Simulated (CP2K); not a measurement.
# Inner-shell spectrum of dimethyl sulfite, part 2 of 2

Wanted: line positions and strengths at the S L₂,₃ edge of dimethyl sulfite.

CP2K 2026.2; core excitations of dimethyl sulfite by linear-response TDDFT with core-valence separation.

So far. Step 2 (Relaxing the start structure): The optimisation converged. Bond lengths (Å): C1–O2 1.454, O2–S3 1.660, S3–O4 1.466, S3–O5 1.654, O5–C6 1.454, C–H 1.095 to 1.100. Step 4 (GW2X correction, S L₂,₃ edge): The lowest line over the strength cut lies at 169.87 eV, against 166.38 eV (PBEh(45%), aug-cc-pVDZ).

## Step 5: Another functional, S L₂,₃ edge

Level of this step: core excitations by linear-response TDDFT with core-valence separation, all-electron GAPW, PBE0, spin-orbit coupling (CP2K).

Changed: functional from PBEh(45%) to PBE0.

run.inp reads:

```
&GLOBAL
  PROJECT mol
  RUN_TYPE ENERGY
  PRINT_LEVEL LOW
  PREFERRED_DIAG_LIBRARY SCALAPACK
&END GLOBAL
&FORCE_EVAL
  &DFT
    BASIS_SET_FILE_NAME EMSL_BASIS_SETS
    POTENTIAL_FILE_NAME POTENTIAL
    AUTO_BASIS RI_XAS MEDIUM
    CHARGE 0
    &MGRID
      CUTOFF 300
      REL_CUTOFF 50
      NGRIDS 5
    &END MGRID
    &QS
      METHOD GAPW
    &END QS
    &POISSON
      PERIODIC NONE
      PSOLVER WAVELET
    &END POISSON
    &SCF
      SCF_GUESS ATOMIC
      EPS_SCF 1.0E-07
      MAX_SCF 60
    &END SCF
    &RELATIVISTIC
      METHOD ZORA
      ZORA_TYPE MP
      TRANSFORMATION ATOM
    &END RELATIVISTIC
    &XC
      &XC_FUNCTIONAL
        &HYB_GGA_XC_PBEH
        &END HYB_GGA_XC_PBEH
      &END XC_FUNCTIONAL
      &HF
        FRACTION 0.25
        &MEMORY
          MAX_MEMORY 6000
        &END MEMORY
      &END HF
    &END XC
    &XAS_TDP
      &DONOR_STATES
        DEFINE_EXCITED BY_INDEX
        ATOM_LIST 3
        STATE_TYPES 2p
        N_SEARCH 10
        LOCALIZE
      &END DONOR_STATES
      TAMM_DANCOFF T
      N_EXCITED 16
      EXCITATIONS RCS_SINGLET
      EXCITATIONS RCS_TRIPLET
      SOC
      GRID S 150 200
      &KERNEL
        RI_REGION 3
        &XC_FUNCTIONAL
          &HYB_GGA_XC_PBEH
          &END HYB_GGA_XC_PBEH
        &END XC_FUNCTIONAL
        &EXACT_EXCHANGE
          FRACTION 0.25
        &END EXACT_EXCHANGE
      &END KERNEL
    &END XAS_TDP
    &LOCALIZE
    &END LOCALIZE
  &END DFT
  &SUBSYS
    &CELL
      ABC 14 14 14
      PERIODIC NONE
    &END CELL
    &TOPOLOGY
      &CENTER_COORDINATES
      &END CENTER_COORDINATES
    &END TOPOLOGY
    &COORD
      C     1.983718    0.897868    1.243477
      O     0.569572    0.627022    1.044278
      S     0.249366    0.071664   -0.487423
      O     0.835359   -1.260186   -0.663630
      O    -1.333419   -0.093301   -0.036391
      C    -2.154391   -0.681961   -1.081561
      H     2.337541    1.683658    0.559913
      H     2.577223   -0.016492    1.111746
      H     2.064540    1.247804    2.277446
      H    -3.158138   -0.752457   -0.650275
      H    -2.181279   -0.039644   -1.973970
      H    -1.790093   -1.683975   -1.343611
    &END COORD
    &KIND C
      BASIS_SET aug-cc-pVDZ
      POTENTIAL ALL
    &END KIND
    &KIND O
      BASIS_SET aug-cc-pVDZ
      POTENTIAL ALL
    &END KIND
    &KIND S
      BASIS_SET aug-cc-pVDZ
      POTENTIAL ALL
    &END KIND
    &KIND H
      BASIS_SET aug-cc-pVDZ
      POTENTIAL ALL
    &END KIND
  &END SUBSYS
&END FORCE_EVAL
```

Command:

```console
> OMP_NUM_THREADS=2 cp2k.psmp -i run.inp -o run.out
```

Numbers of over 12 decimals in the logs are rounded to 6 here.

What it wrote:

```text
 [... SCF ...]
 Total energy:                                              -704.971223
 [...]
  # Start of calculations for donor state of type 2p for atom   3 of kind S
    The following localized MO(s) have been associated with the donor state(s)
    based on the overlap with the components of a minimal STO basis:
                                             Spin   MO index     overlap(sum)
                                                1          8          1.72506
[...]
1        10      1.000
    Calculations done:
    First singlet XAS excitation energy (eV):                163.136581
    First triplet XAS excitation energy (eV):                162.895907
    First SOC XAS excitation energy (eV):                    162.541827
  !===========================================================================!
  !     End of TDDFPT driven X-rays absorption spectroscopy calculations      !
  !===========================================================================!
 ENERGY| Total FORCE_EVAL ( QS ) energy [hartree]           -704.971223
```

Run time: 87 s. Hardware: 2 threads of Intel Xeon Platinum 8488C (Sapphire Rapids), shared host; peak memory 2.3 GiB; 2.4 min of CPU time.

The lowest line over the strength cut lies at 162.76 eV, against 166.38 eV (PBEh(45%), aug-cc-pVDZ).

## Step 6: GW2X on another functional, S L₂,₃ edge

Changed: functional from PBEh(45%) to PBE0 and GW2X switched on. The orbitals of the earlier run with this functional and basis are copied in, so most of the SCF is skipped.

run.inp reads:

```
&GLOBAL
  PROJECT mol
  RUN_TYPE ENERGY
  PRINT_LEVEL LOW
  PREFERRED_DIAG_LIBRARY SCALAPACK
&END GLOBAL
&FORCE_EVAL
  &DFT
    BASIS_SET_FILE_NAME EMSL_BASIS_SETS
    POTENTIAL_FILE_NAME POTENTIAL
    AUTO_BASIS RI_XAS MEDIUM
    CHARGE 0
    &MGRID
      CUTOFF 300
      REL_CUTOFF 50
      NGRIDS 5
    &END MGRID
    &QS
      METHOD GAPW
    &END QS
    &POISSON
      PERIODIC NONE
      PSOLVER WAVELET
    &END POISSON
    &SCF
      SCF_GUESS RESTART
      EPS_SCF 1.0E-07
      MAX_SCF 60
    &END SCF
    &RELATIVISTIC
      METHOD ZORA
      ZORA_TYPE MP
      TRANSFORMATION ATOM
    &END RELATIVISTIC
    &XC
      &XC_FUNCTIONAL
        &HYB_GGA_XC_PBEH
        &END HYB_GGA_XC_PBEH
      &END XC_FUNCTIONAL
      &HF
        FRACTION 0.25
        &MEMORY
          MAX_MEMORY 6000
        &END MEMORY
      &END HF
    &END XC
    &XAS_TDP
      &DONOR_STATES
        DEFINE_EXCITED BY_INDEX
        ATOM_LIST 3
        STATE_TYPES 2p
        N_SEARCH 10
        LOCALIZE
      &END DONOR_STATES
      TAMM_DANCOFF T
      N_EXCITED 16
      EXCITATIONS RCS_SINGLET
      EXCITATIONS RCS_TRIPLET
      SOC
      GRID S 150 200
      &KERNEL
        RI_REGION 3
        &XC_FUNCTIONAL
          &HYB_GGA_XC_PBEH
          &END HYB_GGA_XC_PBEH
        &END XC_FUNCTIONAL
        &EXACT_EXCHANGE
          FRACTION 0.25
        &END EXACT_EXCHANGE
      &END KERNEL
      &GW2X
      &END GW2X
    &END XAS_TDP
    &LOCALIZE
    &END LOCALIZE
  &END DFT
  &SUBSYS
    &CELL
      ABC 14 14 14
      PERIODIC NONE
    &END CELL
    &TOPOLOGY
      &CENTER_COORDINATES
      &END CENTER_COORDINATES
    &END TOPOLOGY
    &COORD
      C     1.983718    0.897868    1.243477
      O     0.569572    0.627022    1.044278
      S     0.249366    0.071664   -0.487423
      O     0.835359   -1.260186   -0.663630
      O    -1.333419   -0.093301   -0.036391
      C    -2.154391   -0.681961   -1.081561
      H     2.337541    1.683658    0.559913
      H     2.577223   -0.016492    1.111746
      H     2.064540    1.247804    2.277446
      H    -3.158138   -0.752457   -0.650275
      H    -2.181279   -0.039644   -1.973970
      H    -1.790093   -1.683975   -1.343611
    &END COORD
    &KIND C
      BASIS_SET aug-cc-pVDZ
      POTENTIAL ALL
    &END KIND
    &KIND O
      BASIS_SET aug-cc-pVDZ
      POTENTIAL ALL
    &END KIND
    &KIND S
      BASIS_SET aug-cc-pVDZ
      POTENTIAL ALL
    &END KIND
    &KIND H
      BASIS_SET aug-cc-pVDZ
      POTENTIAL ALL
    &END KIND
  &END SUBSYS
&END FORCE_EVAL
```

What it wrote:

```text
 [... SCF ...]
 Total energy:                                              -704.971223
 [...]
  # Start of calculations for donor state of type 2p for atom   3 of kind S
    The following localized MO(s) have been associated with the donor state(s)
    based on the overlap with the components of a minimal STO basis:
                                             Spin   MO index     overlap(sum)
                                                1          8          1.72506
[...]
First SOC XAS excitation energy (eV):                    171.275209
    Ionization potentials for XPS (GW2X + SOC):              176.373320
                                                             175.241760
                                                             175.191696
  !===========================================================================!
  !     End of TDDFPT driven X-rays absorption spectroscopy calculations      !
  !===========================================================================!
 ENERGY| Total FORCE_EVAL ( QS ) energy [hartree]           -703.035644
```

It took 28 s on 2 threads; peak memory 2.3 GiB; 46 s of CPU time.

The closing ENERGY line (-703.036 Ha) differs from the SCF total energy (-704.971 Ha); it is printed after the GW2X step and isn't used here.

The lowest line over the strength cut lies at 171.53 eV, against 166.38 eV (PBEh(45%), aug-cc-pVDZ).

Core ionisation energies at this level: S3 175.19/175.24/176.37 eV; the 2p½ level lies 1.16 eV above the 2p3/2 pair.

## Step 7: Another basis, S L₂,₃ edge

Changed: basis from aug-cc-pVDZ to aug-pc-1.

run.inp reads:

```
&GLOBAL
  PROJECT mol
  RUN_TYPE ENERGY
  PRINT_LEVEL LOW
  PREFERRED_DIAG_LIBRARY SCALAPACK
&END GLOBAL
&FORCE_EVAL
  &DFT
    BASIS_SET_FILE_NAME EMSL_BASIS_SETS
    POTENTIAL_FILE_NAME POTENTIAL
    AUTO_BASIS RI_XAS MEDIUM
    CHARGE 0
    &MGRID
      CUTOFF 300
      REL_CUTOFF 50
      NGRIDS 5
    &END MGRID
    &QS
      METHOD GAPW
    &END QS
    &POISSON
      PERIODIC NONE
      PSOLVER WAVELET
    &END POISSON
    &SCF
      SCF_GUESS ATOMIC
      EPS_SCF 1.0E-07
      MAX_SCF 60
    &END SCF
    &RELATIVISTIC
      METHOD ZORA
      ZORA_TYPE MP
      TRANSFORMATION ATOM
    &END RELATIVISTIC
    &XC
      &XC_FUNCTIONAL
        &HYB_GGA_XC_PBEH
          _BETA 0.45
        &END HYB_GGA_XC_PBEH
      &END XC_FUNCTIONAL
      &HF
        FRACTION 0.45
        &MEMORY
          MAX_MEMORY 6000
        &END MEMORY
      &END HF
    &END XC
    &XAS_TDP
      &DONOR_STATES
        DEFINE_EXCITED BY_INDEX
        ATOM_LIST 3
        STATE_TYPES 2p
        N_SEARCH 10
        LOCALIZE
      &END DONOR_STATES
      TAMM_DANCOFF T
      N_EXCITED 16
      EXCITATIONS RCS_SINGLET
      EXCITATIONS RCS_TRIPLET
      SOC
      GRID S 150 200
      &KERNEL
        RI_REGION 3
        &XC_FUNCTIONAL
          &HYB_GGA_XC_PBEH
            _BETA 0.45
          &END HYB_GGA_XC_PBEH
        &END XC_FUNCTIONAL
        &EXACT_EXCHANGE
          FRACTION 0.45
        &END EXACT_EXCHANGE
      &END KERNEL
    &END XAS_TDP
    &LOCALIZE
    &END LOCALIZE
  &END DFT
  &SUBSYS
    &CELL
      ABC 14 14 14
      PERIODIC NONE
    &END CELL
    &TOPOLOGY
      &CENTER_COORDINATES
      &END CENTER_COORDINATES
    &END TOPOLOGY
    &COORD
      C     1.983718    0.897868    1.243477
      O     0.569572    0.627022    1.044278
      S     0.249366    0.071664   -0.487423
      O     0.835359   -1.260186   -0.663630
      O    -1.333419   -0.093301   -0.036391
      C    -2.154391   -0.681961   -1.081561
      H     2.337541    1.683658    0.559913
      H     2.577223   -0.016492    1.111746
      H     2.064540    1.247804    2.277446
      H    -3.158138   -0.752457   -0.650275
      H    -2.181279   -0.039644   -1.973970
      H    -1.790093   -1.683975   -1.343611
    &END COORD
    &KIND C
      BASIS_SET aug-pc-1
      POTENTIAL ALL
    &END KIND
    &KIND O
      BASIS_SET aug-pc-1
      POTENTIAL ALL
    &END KIND
    &KIND S
      BASIS_SET aug-pc-1
      POTENTIAL ALL
    &END KIND
    &KIND H
      BASIS_SET aug-pc-1
      POTENTIAL ALL
    &END KIND
  &END SUBSYS
&END FORCE_EVAL
```

What it wrote:

```text
 [... SCF ...]
 Total energy:                                              -704.937610
 [...]
  # Start of calculations for donor state of type 2p for atom   3 of kind S
    The following localized MO(s) have been associated with the donor state(s)
    based on the overlap with the components of a minimal STO basis:
                                             Spin   MO index     overlap(sum)
                                                1          8          1.72464
[...]
1        10      1.000
    Calculations done:
    First singlet XAS excitation energy (eV):                166.132555
    First triplet XAS excitation energy (eV):                165.710298
    First SOC XAS excitation energy (eV):                    165.395178
  !===========================================================================!
  !     End of TDDFPT driven X-rays absorption spectroscopy calculations      !
  !===========================================================================!
 ENERGY| Total FORCE_EVAL ( QS ) energy [hartree]           -704.937610
```

Elapsed: 84 s, on 2 threads; peak memory 2.3 GiB.

The lowest line over the strength cut lies at 165.73 eV, against 166.38 eV (PBEh(45%), aug-cc-pVDZ).

```tsv
atom	energy (eV)	states	strength, one atom
S3 (bonded to 3 O)	165.73	1	0.0012
	166.03	1	0.0012
	166.76	1	0.0005
	166.81	1	0.0007
```

## Step 8: The S L₂,₃ edge level by level

```tsv
level	exact exchange (%)	S3 (eV)
PBE0	25	162.9
PBEh(45%)	45	166.5
PBE0 + GW2X	25	171.7
PBEh(45%) + GW2X	45	170.0
```

First maxima of the broadened partial spectra.

## Step 9: Summary of results

- S L₂,₃ edge, leading lines, PBEh(45%) + GW2X: S3 171.23 eV

In words: Lines are vertical, at one geometry, with no vibrational structure. GW2X ionisation energies and lines can be off by 1 to 2 eV either way, and a good line position may hide errors that cancel. Rydberg lines, and the discretised continuum above threshold, depend on the basis and the box.

[Banner, clock and machine lines of the logs are left out without a mark of their own.]

[Logs are printed without paths, hosts, clocks, repeated set-up lines and the standing remarks that a program may print on its own settings, such as how far it seeks lower states.]

[Hosts, paths, dates, database ids (printed as entryN), source tags and the programs' standing remarks are cut or masked in the printed files.]
